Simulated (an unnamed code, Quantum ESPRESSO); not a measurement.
# Mode couplings of AlNi in the L11 ordering in a second program

Aim: mode couplings and λ of AlNi in the L11 ordering by double-delta sums in Quantum ESPRESSO. The first relaxation steps of the session are not shown, so no cell shown is the starting entry, unless a step says so.

Main program and level: the unnamed code and Quantum ESPRESSO 7.5; DFT LDA, scalar-relativistic, plane waves, PAW, in the first sound run; inputs show where later runs differ.

The structure was built from a prototype and need not be the compound's stable phase.

### 1. The cell after earlier relaxation steps

It takes space group R-3m (No. 166, trigonal). Conventional cell: a = 2.672 Å, b = 2.672 Å, c = 11.455 Å, α = 90.00°, β = 90.00°, γ = 120.00°. Al has 6 Ni at 2.45 Å and 6 Al at 2.67 Å nearest. Ni has 6 Al at 2.45 Å and 6 Ni at 2.67 Å nearest. Farther neighbours are not listed.

### 2. Tight relaxation

Phonons are second derivatives about the minimum, so the remaining forces must be small: the thresholds are tightened. Earlier relaxation steps are not shown.

input.yaml reads:

```yaml
crystal:
  lattice:
    - [3.4641173601, 1.5746005882, 1.5746005882]
    - [1.5746005882, 3.4641173601, 1.5746005882]
    - [1.5746005882, 1.5746005882, 3.4641173601]
  atoms:
    - { symbol: Al, position: [0.0, 0.0, 0.0] }
    - { symbol: Ni, position: [0.5, 0.5, 0.5] }
kpoints:
  mp_grid: { grid: [12, 12, 12] }
hamiltonian:
  xc: lda
scf:
  occupations: { method: methfessel_paxton, width: 0.2 }
output:
  forces: true
  stress: true
  eigenvalues: true
relax:
  adjacent_minimum: "off"
  f_tol: 0.001
  max_steps: 60
  cell: { stress_tol: 0.01 }
```

Launch:

```bash
dft run input.yaml --threads 4 --pin off --max-ram 8192MiB --backend cpu --events-out ev --progress --plain --runs-dir out
```

Numbers of over 12 decimals in the logs are rounded to 6 here.

Output:

```text
[the first part of the log is left out]
  E_xc         = -125.938942
  E_vxc        = -141.356674  (∫ρ·V_xc dr)
  E_paw        = -2009.005021  (= ΣΔE_a)
  E_vpaw       = -534.163141  (= ΣTr[D̂ρ^β])
  E_aug_tail   = 0.000434  (compensation charges beyond the density's cutoff)
  E_ewald      = -2491.378445
  E_core_change = 0.489837  (= ΣΔE_core)
  E_smearing   = 0.001122  (= −TS)
  E_closure    = 0.000000  (closes the sum)
  Σ components = -6287.125326   (vs F -6287.125326, Δ=0.00e0)
--- Forces (eV/Å), atoms counted from 1 ---
  atom   1  Al    -0.00000000     0.00000000     0.00000000
  atom   2  Ni     0.00000000    -0.00000000    -0.00000000
  max |Σ_I F_I| component: 4.03e-28 eV/Å
--- Stress (GPa, compression-positive) ---
       -0.000064       0.000082       0.000082
        0.000082      -0.000064       0.000082
        0.000082       0.000082      -0.000064
  P = ⅓ Tr σ = -0.0001 GPa (-0.001 kbar)
--- Band table (eV; the first three rows and the last of 189) ---
  k-point 0: bands = ["-88.6815", "-49.7235", "-49.3737", "-49.3737", "2.4976", "9.7890", "11.8383", "11.8383", "11.9227", "12.3017", "12.3017", "16.5442", "28.3109", "28.3109", "28.9052"]
  k-point 1: bands = ["-88.6809", "-49.7228", "-49.3790", "-49.3750", "2.6998", "9.8851", "11.4490", "11.8035", "11.9153", "12.2790", "12.8598", "16.6780", "25.6512", "27.0905", "28.8101"]
  k-point 2: bands = ["-88.6793", "-49.7211", "-49.3936", "-49.3787", "3.2999", "10.1151", "11.0387", "11.6244", "12.1074", "12.2425", "13.6108", "17.1012", "22.4213", "25.9414", "27.3953"]
  k-point 188: bands = ["-88.6815", "-49.7241", "-49.3737", "-49.3737", "4.3261", "6.0920", "11.0847", "11.8350", "11.8350", "12.3675", "12.3675", "23.4836", "27.1350", "27.1350", "27.9109"]
--- Relaxed structure (3 steps of the walk, 3 accepted, 1 SCFs on fresh bases) ---
  F+E_penalty+E_count = -6287.12532574 eV   max|allowed force component| = 2.025e-28 eV/Å   (the final SCF, on the basis selected at the relaxed cell)
  cell:  # Å, volume = 23.6099 Å³
    - [3.463967, 1.574444, 1.574444]
    - [1.574444, 3.463967, 1.574444]
    - [1.574444, 1.574444, 3.463967]
  atoms:
    - { symbol: Al, position: [0, 0, 0] }
    - { symbol: Ni, position: [0.5, 0.5, 0.500000] }
```

Run time: 4.4 s. Hardware: 4 threads of Arm Neoverse V1, shared host; peak memory 0.37 GiB.

Little changed from the start: no atom moved by 0.005 Å and no cell edge by 0.1 %.

Numbers from this step:

| Quantity | Value |
| --- | --- |
| pressure | -6.36e-5 GPa |
| volume per atom | 11.80 Å³ |
| metallic on mesh | yes |
| gap on the k-mesh | 0 eV |

The largest force is now zero by symmetry and the largest stress component 8.2e-5 GPa.

### 3. Second program, ground state

ph.x needs a tightly converged ground state on the same k mesh; the cell is that of the step before.

This step: DFT LDA, scalar-relativistic, plane waves, GBRV ultrasoft pseudopotentials (Quantum ESPRESSO 7.5).

pw.in reads:

```
&CONTROL
  calculation = 'scf'
  prefix      = 'x'
  outdir      = './tmp'
  pseudo_dir  = './pseudo'
  tprnfor     = .true.
  tstress     = .true.
/
&SYSTEM
  ibrav       = 0
  nat         = 2
  ntyp        = 2
  ecutwfc     = 52.0
  ecutrho     = 416.0
  occupations = 'smearing'
  smearing    = 'mp'
  degauss     = 0.01469973
  nbnd        = 20
/
&ELECTRONS
  conv_thr    = 1.0d-11
  mixing_beta = 0.5
/
ATOMIC_SPECIES
 Al     26.9815  Al.upf
 Ni     58.6934  Ni.upf
CELL_PARAMETERS angstrom
     3.463967221    1.574443660    1.574443660
     1.574443660    3.463967221    1.574443660
     1.574443660    1.574443660    3.463967221
ATOMIC_POSITIONS crystal
 Al     0.000000000   0.000000000   0.000000000
 Ni     0.500000000   0.500000000   0.500000000
K_POINTS automatic
 10 10 10 0 0 0
```

Launch:

```bash
OMP_NUM_THREADS=1 mpirun -n 4 pw.x -nk 4 -in pw.in > pw.x.log
```

Output:

```text
Program PWSCF v.7.5

     This program is part of the open-source Quantum ESPRESSO suite
     for quantum simulation of materials; please cite
         "P. Giannozzi et al., J. Phys.:Condens. Matter 21 395502 (2009);
         "P. Giannozzi et al., J. Phys.:Condens. Matter 29 465901 (2017);
         "P. Giannozzi et al., J. Chem. Phys. 152 154105 (2020);
     in publications or presentations arising from this work. More details at

     Message from routine setup:
     using ibrav=0 with symmetry is DISCOURAGED, use correct ibrav instead

     G-vector sticks info
     --------------------
     sticks:   dense  smooth     PW     G-vecs:    dense   smooth      PW
     Sum        1239     611    213                22943     8067    1657

     Using Slab Decomposition

     bravais-lattice index     =            0
     lattice parameter (alat)  =       7.7816  a.u.
     unit-cell volume          =     159.3273 (a.u.)^3
     number of atoms/cell      =            2
     number of atomic types    =            2
     number of electrons       =        21.00
     number of Kohn-Sham states=           20
     kinetic-energy cutoff     =      52.0000  Ry
     charge density cutoff     =     416.0000  Ry
     scf convergence threshold =      1.0E-11
     mixing beta               =       0.5000
     number of iterations used =            8  plain     mixing
     Exchange-correlation=  SLA  PZ   NOGX NOGC
                           (   1   1   0   0   0   0   0)

     celldm(1)=   7.781638  celldm(2)=   0.000000  celldm(3)=   0.000000
     celldm(4)=   0.000000  celldm(5)=   0.000000  celldm(6)=   0.000000

     crystal axes: (cart. coord. in units of alat)
               a(1) = (   0.841205   0.382345   0.382345 )
               a(2) = (   0.382345   0.841205   0.382345 )
               a(3) = (   0.382345   0.382345   0.841205 )

     reciprocal axes: (cart. coord. in units 2 pi/alat)
               b(1) = (  1.660445 -0.518869 -0.518869 )
               b(2) = ( -0.518869  1.660445 -0.518869 )
               b(3) = ( -0.518869 -0.518869  1.660445 )

     PseudoPot. # 1 for Al read from file:
     ./pseudo/Al.upf
     Pseudo is Ultrasoft + core correction, Zval =  3.0
     Using radial grid of  893 points,  3 beta functions with:
                l(1) =   0
                l(2) =   1
                l(3) =   2
     Q(r) pseudized with  8 coefficients,  rinner =    0.900   0.900   0.900
                                                       0.900   0.900

     PseudoPot. # 2 for Ni read from file:
     ./pseudo/Ni.upf
     Pseudo is Ultrasoft + core correction, Zval = 18.0
     Using radial grid of  865 points,  6 beta functions with:
                l(1) =   0
                l(2) =   0
                l(3) =   1
                l(4) =   1
                l(5) =   2
                l(6) =   2
     Q(r) pseudized with 10 coefficients,  rinner =    0.980   0.980   0.980
                                                       0.980   0.980

     atomic species   valence    mass     pseudopotential
     Al                3.00    26.98150     Al( 1.00)
     Ni               18.00    58.69340     Ni( 1.00)

     12 Sym. Ops., with inversion, found

   Cartesian axes

     site n.     atom                  positions (alat units)
         1        Al     tau(   1) = (   0.0000000   0.0000000   0.0000000  )
         2        Ni     tau(   2) = (   0.8029469   0.8029469   0.8029469  )

     number of k points=   116  Methfessel-Paxton smearing, width (Ry)=  0.0147

     Number of k-points >= 100: set verbosity='high' to print them.

     Dense  grid:    22943 G-vectors     FFT dimensions: (  54,  54,  54)

     Smooth grid:     8067 G-vectors     FFT dimensions: (  36,  36,  36)

     Check: negative core charge=   -0.000006

     Initial potential from superposition of free atoms

     starting charge      18.9978, renormalised to      21.0000
     Starting wfcs are   17 randomized atomic wfcs +    3 random wfcs

     Self-consistent Calculation

     iteration #  1     ecut=    52.00 Ry     beta= 0.50
     Davidson diagonalization with overlap
     ethr =  1.00E-02,  avg # of iterations =  6.1

     total energy              =    -319.80509608 Ry
     estimated scf accuracy    <      57.31057307 Ry

     iteration #  2     ecut=    52.00 Ry     beta= 0.50
     Davidson diagonalization with overlap
     ethr =  1.00E-02,  avg # of iterations =  3.0

     total energy              =    -350.34559095 Ry
     estimated scf accuracy    <      46.62816668 Ry

     iteration #  3     ecut=    52.00 Ry     beta= 0.50
     Davidson diagonalization with overlap
     ethr =  1.00E-02,  avg # of iterations =  2.6

     total energy              =    -350.34587160 Ry
     estimated scf accuracy    <      10.33631795 Ry

     iteration #  4     ecut=    52.00 Ry     beta= 0.50
     Davidson diagonalization with overlap
     ethr =  1.00E-02,  avg # of iterations =  2.0

     total energy              =    -349.92674037 Ry
     estimated scf accuracy    <       3.38653472 Ry

     iteration #  5     ecut=    52.00 Ry     beta= 0.50
     Davidson diagonalization with overlap
     ethr =  1.00E-02,  avg # of iterations =  1.3

     total energy              =    -349.55306472 Ry
     estimated scf accuracy    <       1.00296930 Ry

     iteration #  6     ecut=    52.00 Ry     beta= 0.50
     Davidson diagonalization with overlap
     ethr =  4.78E-03,  avg # of iterations =  2.2

     total energy              =    -350.24200174 Ry
     estimated scf accuracy    <       2.89809493 Ry

     iteration #  7     ecut=    52.00 Ry     beta= 0.50
     Davidson diagonalization with overlap
     ethr =  4.78E-03,  avg # of iterations =  1.0

     total energy              =    -349.72897333 Ry
     estimated scf accuracy    <       3.53513384 Ry

     iteration #  8     ecut=    52.00 Ry     beta= 0.50
     Davidson diagonalization with overlap
     ethr =  4.78E-03,  avg # of iterations =  1.0

     total energy              =    -349.90560757 Ry
     estimated scf accuracy    <       0.15481306 Ry

     iteration #  9     ecut=    52.00 Ry     beta= 0.50
     Davidson diagonalization with overlap
     ethr =  7.37E-04,  avg # of iterations =  1.1

     total energy              =    -349.90046172 Ry
     estimated scf accuracy    <       0.02547914 Ry

     iteration # 10     ecut=    52.00 Ry     beta= 0.50
     Davidson diagonalization with overlap
     ethr =  1.21E-04,  avg # of iterations =  2.2

     total energy              =    -349.91385289 Ry
     estimated scf accuracy    <       0.10580499 Ry

     iteration # 11     ecut=    52.00 Ry     beta= 0.50
     Davidson diagonalization with overlap
     ethr =  1.21E-04,  avg # of iterations =  1.2

     total energy              =    -349.91212781 Ry
     estimated scf accuracy    <       0.06463157 Ry

     iteration # 12     ecut=    52.00 Ry     beta= 0.50
     Davidson diagonalization with overlap
     ethr =  1.21E-04,  avg # of iterations =  1.0

     total energy              =    -349.90371611 Ry
     estimated scf accuracy    <       0.04679301 Ry

     iteration # 13     ecut=    52.00 Ry     beta= 0.50
     Davidson diagonalization with overlap
     ethr =  1.21E-04,  avg # of iterations =  1.1

     total energy              =    -349.90668283 Ry
     estimated scf accuracy    <       0.00176822 Ry

     iteration # 14     ecut=    52.00 Ry     beta= 0.50
     Davidson diagonalization with overlap
     ethr =  8.42E-06,  avg # of iterations =  1.9

     total energy              =    -349.90657008 Ry
     estimated scf accuracy    <       0.00123678 Ry

     iteration # 15     ecut=    52.00 Ry     beta= 0.50
     Davidson diagonalization with overlap
     ethr =  5.89E-06,  avg # of iterations =  1.1

     total energy              =    -349.90649347 Ry
     estimated scf accuracy    <       0.00040202 Ry

     iteration # 16     ecut=    52.00 Ry     beta= 0.50
     Davidson diagonalization with overlap
     ethr =  1.91E-06,  avg # of iterations =  1.9

     total energy              =    -349.90653586 Ry
     estimated scf accuracy    <       0.00000445 Ry

     iteration # 17     ecut=    52.00 Ry     beta= 0.50
     Davidson diagonalization with overlap
     ethr =  2.12E-08,  avg # of iterations =  1.2

     total energy              =    -349.90653477 Ry
     estimated scf accuracy    <       0.00001027 Ry

     iteration # 18     ecut=    52.00 Ry     beta= 0.50
     Davidson diagonalization with overlap
     ethr =  2.12E-08,  avg # of iterations =  1.0

     total energy              =    -349.90653561 Ry
     estimated scf accuracy    <       0.00000009 Ry

     iteration # 19     ecut=    52.00 Ry     beta= 0.50
     Davidson diagonalization with overlap
     ethr =  4.21E-10,  avg # of iterations =  2.0

     total energy              =    -349.90653562 Ry
     estimated scf accuracy    <          5.5E-10 Ry

     iteration # 20     ecut=    52.00 Ry     beta= 0.50
     Davidson diagonalization with overlap
     ethr =  2.62E-12,  avg # of iterations =  2.0

     total energy              =    -349.90653562 Ry
     estimated scf accuracy    <          5.8E-10 Ry

     iteration # 21     ecut=    52.00 Ry     beta= 0.50
     Davidson diagonalization with overlap
     ethr =  2.62E-12,  avg # of iterations =  1.9

     End of self-consistent calculation

     Number of k-points >= 100: set verbosity='high' to print the bands.

     the Fermi energy is    13.5610 ev

!    total energy              =    -349.90653562 Ry
     estimated scf accuracy    <          8.4E-12 Ry
     smearing contrib. (-TS)   =       0.00017792 Ry
     internal energy E=F+TS    =    -349.90671353 Ry

     The total energy is F=E-TS. E is the sum of the following terms:
     one-electron contribution =    -276.43417285 Ry
     hartree contribution      =     149.10927138 Ry
     xc contribution           =     -39.46887375 Ry
     ewald contribution        =    -183.11293831 Ry

     convergence has been achieved in  21 iterations

     Forces acting on atoms (cartesian axes, Ry/au):

     atom    1 type  1   force =     0.00000000    0.00000000    0.00000000
     atom    2 type  2   force =     0.00000000    0.00000000   -0.00000000

     Total force =     0.000000     Total SCF correction =     0.000000

     Computing stress (Cartesian axis) and pressure

          total   stress  (Ry/bohr**3)                   (kbar)     P=        0.96
   0.00000652   0.00000335   0.00000335            0.96        0.49        0.49
   0.00000335   0.00000652   0.00000335            0.49        0.96        0.49
   0.00000335   0.00000335   0.00000652            0.49        0.49        0.96

     Writing all to output data dir ./tmp/x.save/ :
     XML data file, charge density, pseudopotentials, collected wavefunctions

   JOB DONE.
```

Numbers from this step:

- pressure: 0.09600 GPa

With these potentials, mesh and smearing the cell is at 0.096 GPa.

(Part 1 of 3 ends here.)

[Logs are printed without paths, hosts, clocks, repeated set-up lines and the standing remarks that a program may print on its own settings, such as how far it seeks lower states.]

[Hosts, paths, dates, database ids (printed as entryN), source tags and the programs' standing remarks are cut or masked in the printed files.]
